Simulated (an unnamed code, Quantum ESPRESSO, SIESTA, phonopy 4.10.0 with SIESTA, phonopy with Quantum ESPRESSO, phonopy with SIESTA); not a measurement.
# TlOs (Pm-3m): converging finite-displacement phonons, part 2 of 3

Wanted: convergence of finite-displacement phonons of TlOs (Pm-3m).

Quantum ESPRESSO 7.5; DFT LDA, plane waves, GBRV ultrasoft pseudopotentials (first level; the others are named where they enter).

So far, highest optical zone-centre mode (no LO-TO term) (cm⁻¹): step 5 (force constants by phonopy, Quantum ESPRESSO LDA (own cell)) 154; step 7 (from forces to phonons, basis TZP) 162.

The structure was built from a prototype and need not be the compound's stable phase.

### 9. Forces on displaced atoms, basis SZ

Strictly confined atomic orbitals (SZ) keep the basis small; forces then carry an error of the basis and a ripple from the real-space grid.

This step: DFT LDA, numerical atomic orbitals (SZ), PseudoDojo norm-conserving pseudopotentials converted to PSML (SIESTA 5.4.2).

Contents of forces.py:

```python
import os
import numpy as np
from ase.io import read, write
from ase.units import Rydberg
from ase.calculators.siesta import Siesta
from ase.calculators.siesta.parameters import Species
from glob import glob

def calculator(label):
    return Siesta(label='siesta', directory=label, command='mpirun -n 4 siesta < PREFIX.fdf > PREFIX.out', xc='PW92', basis_set='SZ',
                  energy_shift=0.005 * Rydberg, mesh_cutoff=800 * Rydberg, spin='non-polarized', pseudo_path=os.path.abspath('pseudo'), symlink_pseudos=True,
                  species=[Species(symbol=e, basis_set='SZ', pseudopotential=e + '.psml') for e in ['Os', 'Tl']],
                  fdf_arguments={'kgrid.MonkhorstPack': ['14 0 0 0.0', '0 14 0 0.0', '0 0 14 0.0'], 'SCF.DM.Tolerance': 1e-6, 'MaxSCFIterations': 200, 'SCF.MustConverge': True,
                                 'ElectronicTemperature': '0.1 eV', 'SCF.Mixer.Weight': 0.2, 'SCF.Mixer.History': 8, 'Diag.ParallelOverK': True,
                                 'Grid.CellSampling': ['0.5 0.5 0.0', '0.5 0.0 0.5', '0.0 0.5 0.5']})

forces = []
for name in sorted(glob('POSCAR-*')):
    atoms = read(name, format='vasp')
    atoms.calc = calculator(name.replace('POSCAR', 'disp'))
    forces.append(atoms.get_forces())
    print(name, 'energy', round(atoms.get_potential_energy(), 6), 'eV  largest force', round(float(abs(forces[-1]).max()), 5), 'eV/A', flush=True)
np.save('forces.npy', np.array(forces))
```

Contents of POSCAR:

```
Os Tl
 1.0000000000000000
     3.2431568999999989    0.0000000000000000    0.0000000000000000
     0.0000000000000000    3.2431568999999989    0.0000000000000000
     0.0000000000000000    0.0000000000000000    3.2431568999999989
 Os  Tl 
   1   1
Direct
  0.0000000000000000  0.0000000000000000  0.0000000000000000
  0.5000000000000000  0.5000000000000000  0.5000000000000000
```

Contents of displace.py:

```python
import phonopy
from phonopy.interface.calculator import read_crystal_structure, write_supercells_with_displacements

cell, info = read_crystal_structure('POSCAR', interface_mode='vasp')
ph = phonopy.Phonopy(cell, supercell_matrix=[1, 1, 1], primitive_matrix='P')
ph.generate_displacements(distance=0.02)
write_supercells_with_displacements('vasp', ph.supercell, ph.supercells_with_displacements)
ph.save('phonopy_disp.yaml')
print(len(ph.supercells_with_displacements), 'displaced supercells of', len(ph.supercell), 'atoms')
```

The run is started by

```bash
$ python displace.py
$ python forces.py
```

The program printed:

```text
POSCAR-001 energy -4401.34969 eV  largest force 0.19248 eV/A
POSCAR-002 energy -4401.349688 eV  largest force 0.19244 eV/A
```

The largest force component is 0.19 eV/Å.

### 10. Force constants by phonopy, basis SZ

Contents of phonons.py:

```python
import numpy as np
import phonopy

ph = phonopy.load('phonopy_disp.yaml', produce_fc=False, is_nac=False)
f = np.load('forces.npy')
ph.forces = f - f.mean(axis=1, keepdims=True)
ph.produce_force_constants()
ph.symmetrize_force_constants()
ph.run_qpoints([[0, 0, 0]])
print('THz', np.round(ph.qpoints.frequencies[0], 3))
ph.set_irreps([0, 0, 0], degeneracy_tolerance=0.05)
ph.show_irreps()
```

The run is started by

```bash
$ python phonons.py
```

The program printed:

```text
THz [-0.     0.     0.     4.884  4.884  4.884]

-------------------------------
  Irreducible representations
-------------------------------
q-point: [0. 0. 0.]
Point group: m-3m
Point group at q-point: m-3m

Original rotation matrices:

     1         2         3         4         5         6
 --------  --------  --------  --------  --------  --------
  1  0  0  -1  0  0   0 -1  0   0  1  0  -1  0  0   1  0  0
  0  1  0   0 -1  0   1  0  0  -1  0  0   0 -1  0   0  1  0
  0  0  1   0  0 -1   0  0  1   0  0 -1   0  0  1   0  0 -1

     7         8         9        10        11        12
 --------  --------  --------  --------  --------  --------
[...]
13        14        15        16        17        18
 --------  --------  --------  --------  --------  --------
[...]
37        38        39        40        41        42
[...]
43        44        45        46        47        48
[...]
Transformation matrix:

 1.000  0.000  0.000
 0.000  1.000  0.000
 0.000  0.000  1.000

[...]
C4        S4       C4^2       sgh       C2        sgd
[...]
C4^2       sgh       C2        sgd       C3        S6
[...]
C2        sgd       C3        S6        C4        S4
[...]
C3        S6        C2        sgd       C3        S6
[...]
C4        S4        C3        S6        C4        S4
[...]
C3        S6        C2        sgd       C3        S6
 --------  --------  --------  --------  --------  --------
[...]
C2        sgd       C3        S6        C4        S4
 --------  --------  --------  --------  --------  --------
[...]
0  0 -1   0  0  1   0  0 -1   0  0  1   0  0 -1   0  0  1
  0 -1  0   0  1  0  -1  0  0   1  0  0   0  1  0   0 -1  0

Character table:

  1 (  -0.000): T1u
    ( 3,   0.0) ( 3, 180.0) ( 1,   0.0) ( 1, 180.0) ( 1, 180.0) ( 1,   0.0)
    ( 1,   0.0) ( 1, 180.0) ( 1, 180.0) ( 1,   0.0) ( 1, 180.0) ( 1,   0.0)
    ( 1, 180.0) ( 1,   0.0) ( 1, 180.0) ( 1,   0.0) ( 0,   0.0) ( 0,   0.0)
[...]
4 (   4.884): T1u
[...]
( 0,   0.0) ( 0,   0.0) ( 1, 180.0) ( 1,   0.0) ( 0,   0.0) ( 0,   0.0)
    ( 1, 180.0) ( 1,   0.0) ( 0,   0.0) ( 0,   0.0) ( 1,   0.0) ( 1, 180.0)
```

The highest optical mode goes from 154 cm⁻¹ in the first run to 163 cm⁻¹ in the same cell.

### 11. The two compared: Quantum ESPRESSO LDA GBRV ultrasoft 40 (own cell) and SIESTA LDA SZ

Numbers from this step:

```
root-mean-square difference : 9.28 cm⁻¹
largest difference          : 9.28 cm⁻¹
```

Optical modes, paired by symmetry label. Frequencies side by side, by row:

```csv
q (reciprocal lattice),mode,Quantum ESPRESSO LDA GBRV ultrasoft 40 (own cell) (cm⁻¹),SIESTA LDA SZ (cm⁻¹)
0 0 0,4,153.7,162.9
0 0 0,5,153.7,162.9
0 0 0,6,153.7,162.9
```

The largest difference on the solved modes is 9.3 cm⁻¹, 6.0 % of the first level's highest frequency, on a mode that goes from 154 to 163 cm⁻¹.

### 12. Displaced cells, basis SZP

Strictly confined atomic orbitals (SZP) keep the basis small; forces then carry an error of the basis and a ripple from the real-space grid.

This step: DFT LDA, numerical atomic orbitals (SZP), PseudoDojo norm-conserving pseudopotentials converted to PSML (SIESTA 5.4.2).

Changes to forces.py since step 9:

```diff
@@ -9,5 +9,5 @@
 def calculator(label):
-    return Siesta(label='siesta', directory=label, command='mpirun -n 4 siesta < PREFIX.fdf > PREFIX.out', xc='PW92', basis_set='SZ',
+    return Siesta(label='siesta', directory=label, command='mpirun -n 4 siesta < PREFIX.fdf > PREFIX.out', xc='PW92', basis_set='SZP',
                   energy_shift=0.005 * Rydberg, mesh_cutoff=800 * Rydberg, spin='non-polarized', pseudo_path=os.path.abspath('pseudo'), symlink_pseudos=True,
-                  species=[Species(symbol=e, basis_set='SZ', pseudopotential=e + '.psml') for e in ['Os', 'Tl']],
+                  species=[Species(symbol=e, basis_set='SZP', pseudopotential=e + '.psml') for e in ['Os', 'Tl']],
                   fdf_arguments={'kgrid.MonkhorstPack': ['14 0 0 0.0', '0 14 0 0.0', '0 0 14 0.0'], 'SCF.DM.Tolerance': 1e-6, 'MaxSCFIterations': 200, 'SCF.MustConverge': True,
```

POSCAR is that of step 9.

displace.py is that of step 9.

The run is started by

```bash
$ python displace.py
$ python forces.py
```

The program printed:

```text
POSCAR-001 energy -4403.147251 eV  largest force 0.19844 eV/A
POSCAR-002 energy -4403.147246 eV  largest force 0.19836 eV/A
```

The largest force component is 0.20 eV/Å.

### 13. Force constants by phonopy, basis SZP

phonons.py is that of step 10.

The run is started by

```bash
$ python phonons.py
```

The program printed:

```text
THz [-0.    -0.    -0.     4.959  4.959  4.959]

-------------------------------
  Irreducible representations
-------------------------------
q-point: [0. 0. 0.]
Point group: m-3m
Point group at q-point: m-3m

Original rotation matrices:

     1         2         3         4         5         6
 --------  --------  --------  --------  --------  --------
  1  0  0  -1  0  0   0 -1  0   0  1  0  -1  0  0   1  0  0
  0  1  0   0 -1  0   1  0  0  -1  0  0   0 -1  0   0  1  0
  0  0  1   0  0 -1   0  0  1   0  0 -1   0  0  1   0  0 -1

     7         8         9        10        11        12
 --------  --------  --------  --------  --------  --------
[...]
13        14        15        16        17        18
 --------  --------  --------  --------  --------  --------
[...]
37        38        39        40        41        42
[...]
43        44        45        46        47        48
[...]
Transformation matrix:

 1.000  0.000  0.000
 0.000  1.000  0.000
 0.000  0.000  1.000

[...]
C4        S4       C4^2       sgh       C2        sgd
[...]
C4^2       sgh       C2        sgd       C3        S6
[...]
C2        sgd       C3        S6        C4        S4
[...]
C3        S6        C2        sgd       C3        S6
[...]
C4        S4        C3        S6        C4        S4
[...]
C3        S6        C2        sgd       C3        S6
 --------  --------  --------  --------  --------  --------
[...]
C2        sgd       C3        S6        C4        S4
 --------  --------  --------  --------  --------  --------
[...]
0  0 -1   0  0  1   0  0 -1   0  0  1   0  0 -1   0  0  1
  0 -1  0   0  1  0  -1  0  0   1  0  0   0  1  0   0 -1  0

Character table:

  1 (  -0.000): T1u
    ( 3,   0.0) ( 3, 180.0) ( 1,   0.0) ( 1, 180.0) ( 1, 180.0) ( 1,   0.0)
    ( 1,   0.0) ( 1, 180.0) ( 1, 180.0) ( 1,   0.0) ( 1, 180.0) ( 1,   0.0)
    ( 1, 180.0) ( 1,   0.0) ( 1, 180.0) ( 1,   0.0) ( 0,   0.0) ( 0,   0.0)
[...]
4 (   4.959): T1u
[...]
( 0,   0.0) ( 0,   0.0) ( 1, 180.0) ( 1,   0.0) ( 0,   0.0) ( 0,   0.0)
    ( 1, 180.0) ( 1,   0.0) ( 0,   0.0) ( 0,   0.0) ( 1,   0.0) ( 1, 180.0)
```

The highest optical mode goes from 154 cm⁻¹ in the first run to 165 cm⁻¹ in the same cell.

### 14. The two compared: Quantum ESPRESSO LDA GBRV ultrasoft 40 (own cell) and SIESTA LDA SZP

Numbers from this step:

* root-mean-square difference: 11.78 cm⁻¹
* largest difference: 11.78 cm⁻¹

Optical modes, paired by symmetry label. Frequencies side by side, by row:

```csv
q (reciprocal lattice),mode,Quantum ESPRESSO LDA GBRV ultrasoft 40 (own cell) (cm⁻¹),SIESTA LDA SZP (cm⁻¹)
0 0 0,4,153.7,165.4
0 0 0,5,153.7,165.4
0 0 0,6,153.7,165.4
```

The largest difference on the solved modes is 11.8 cm⁻¹, 7.7 % of the first level's highest frequency, on a mode that goes from 154 to 165 cm⁻¹.

### 15. Displaced cells, basis DZ

Strictly confined atomic orbitals (DZ) keep the basis small; forces then carry an error of the basis and a ripple from the real-space grid.

This step: DFT LDA, numerical atomic orbitals (DZ), PseudoDojo norm-conserving pseudopotentials converted to PSML (SIESTA 5.4.2).

Changes to forces.py since step 12:

```diff
@@ -9,5 +9,5 @@
 def calculator(label):
-    return Siesta(label='siesta', directory=label, command='mpirun -n 4 siesta < PREFIX.fdf > PREFIX.out', xc='PW92', basis_set='SZP',
+    return Siesta(label='siesta', directory=label, command='mpirun -n 4 siesta < PREFIX.fdf > PREFIX.out', xc='PW92', basis_set='DZ',
                   energy_shift=0.005 * Rydberg, mesh_cutoff=800 * Rydberg, spin='non-polarized', pseudo_path=os.path.abspath('pseudo'), symlink_pseudos=True,
-                  species=[Species(symbol=e, basis_set='SZP', pseudopotential=e + '.psml') for e in ['Os', 'Tl']],
+                  species=[Species(symbol=e, basis_set='DZ', pseudopotential=e + '.psml') for e in ['Os', 'Tl']],
                   fdf_arguments={'kgrid.MonkhorstPack': ['14 0 0 0.0', '0 14 0 0.0', '0 0 14 0.0'], 'SCF.DM.Tolerance': 1e-6, 'MaxSCFIterations': 200, 'SCF.MustConverge': True,
```

POSCAR is that of step 12.

displace.py is that of step 12.

The run is started by

```bash
$ python displace.py
$ python forces.py
```

The program printed:

```text
POSCAR-001 energy -4402.964502 eV  largest force 0.16899 eV/A
POSCAR-002 energy -4402.964495 eV  largest force 0.1689 eV/A
```

The largest force component is 0.17 eV/Å.

### 16. Force constants by phonopy, basis DZ

phonons.py is that of step 13.

The run is started by

```bash
$ python phonons.py
```

The program printed:

```text
THz [-0.     0.     0.     4.577  4.577  4.577]

-------------------------------
  Irreducible representations
-------------------------------
q-point: [0. 0. 0.]
Point group: m-3m
Point group at q-point: m-3m

Original rotation matrices:

     1         2         3         4         5         6
 --------  --------  --------  --------  --------  --------
  1  0  0  -1  0  0   0 -1  0   0  1  0  -1  0  0   1  0  0
  0  1  0   0 -1  0   1  0  0  -1  0  0   0 -1  0   0  1  0
  0  0  1   0  0 -1   0  0  1   0  0 -1   0  0  1   0  0 -1

     7         8         9        10        11        12
 --------  --------  --------  --------  --------  --------
[...]
13        14        15        16        17        18
 --------  --------  --------  --------  --------  --------
[...]
37        38        39        40        41        42
[...]
43        44        45        46        47        48
[...]
Transformation matrix:

 1.000  0.000  0.000
 0.000  1.000  0.000
 0.000  0.000  1.000

[...]
C4        S4       C4^2       sgh       C2        sgd
[...]
C4^2       sgh       C2        sgd       C3        S6
[...]
C2        sgd       C3        S6        C4        S4
[...]
C3        S6        C2        sgd       C3        S6
[...]
C4        S4        C3        S6        C4        S4
[...]
C3        S6        C2        sgd       C3        S6
 --------  --------  --------  --------  --------  --------
[...]
C2        sgd       C3        S6        C4        S4
 --------  --------  --------  --------  --------  --------
[...]
0  0 -1   0  0  1   0  0 -1   0  0  1   0  0 -1   0  0  1
  0 -1  0   0  1  0  -1  0  0   1  0  0   0  1  0   0 -1  0

Character table:

  1 (  -0.000): T1u
    ( 3,   0.0) ( 3, 180.0) ( 1,   0.0) ( 1, 180.0) ( 1, 180.0) ( 1,   0.0)
    ( 1,   0.0) ( 1, 180.0) ( 1, 180.0) ( 1,   0.0) ( 1, 180.0) ( 1,   0.0)
    ( 1, 180.0) ( 1,   0.0) ( 1, 180.0) ( 1,   0.0) ( 0,   0.0) ( 0,   0.0)
[...]
4 (   4.577): T1u
[...]
( 0,   0.0) ( 0,   0.0) ( 1, 180.0) ( 1,   0.0) ( 0,   0.0) ( 0,   0.0)
    ( 1, 180.0) ( 1,   0.0) ( 0,   0.0) ( 0,   0.0) ( 1,   0.0) ( 1, 180.0)
```

The highest optical mode goes from 153.7 cm⁻¹ in the first run to 152.7 cm⁻¹ in the same cell.

### 17. The two compared: Quantum ESPRESSO LDA GBRV ultrasoft 40 (own cell) and SIESTA LDA DZ

Modes are paired by rank here, not by symmetry.

Numbers from this step:

| Quantity | Value |
| --- | --- |
| root-mean-square difference | 0.98 cm⁻¹ |
| largest difference | 0.98 cm⁻¹ |

Mode numbers are those of the first run; the acoustic modes at Γ are left out. Frequencies side by side, by row:

```csv
q (reciprocal lattice),mode,Quantum ESPRESSO LDA GBRV ultrasoft 40 (own cell) (cm⁻¹),SIESTA LDA DZ (cm⁻¹)
0 0 0,4,153.7,152.7
0 0 0,5,153.7,152.7
0 0 0,6,153.7,152.7
```

The largest difference on the solved modes is 0.98 cm⁻¹, 0.64 % of the first level's highest frequency.

(Continued in part 3 of 3.)

[Host names and launcher messages were left out of these logs when they were recorded.]

[Logs are printed without paths, hosts, clocks, repeated set-up lines and the standing remarks that a program may print on its own settings, such as how far it seeks lower states.]

[Hosts, paths, dates, database ids (printed as entryN), source tags and the programs' standing remarks are cut or masked in the printed files.]
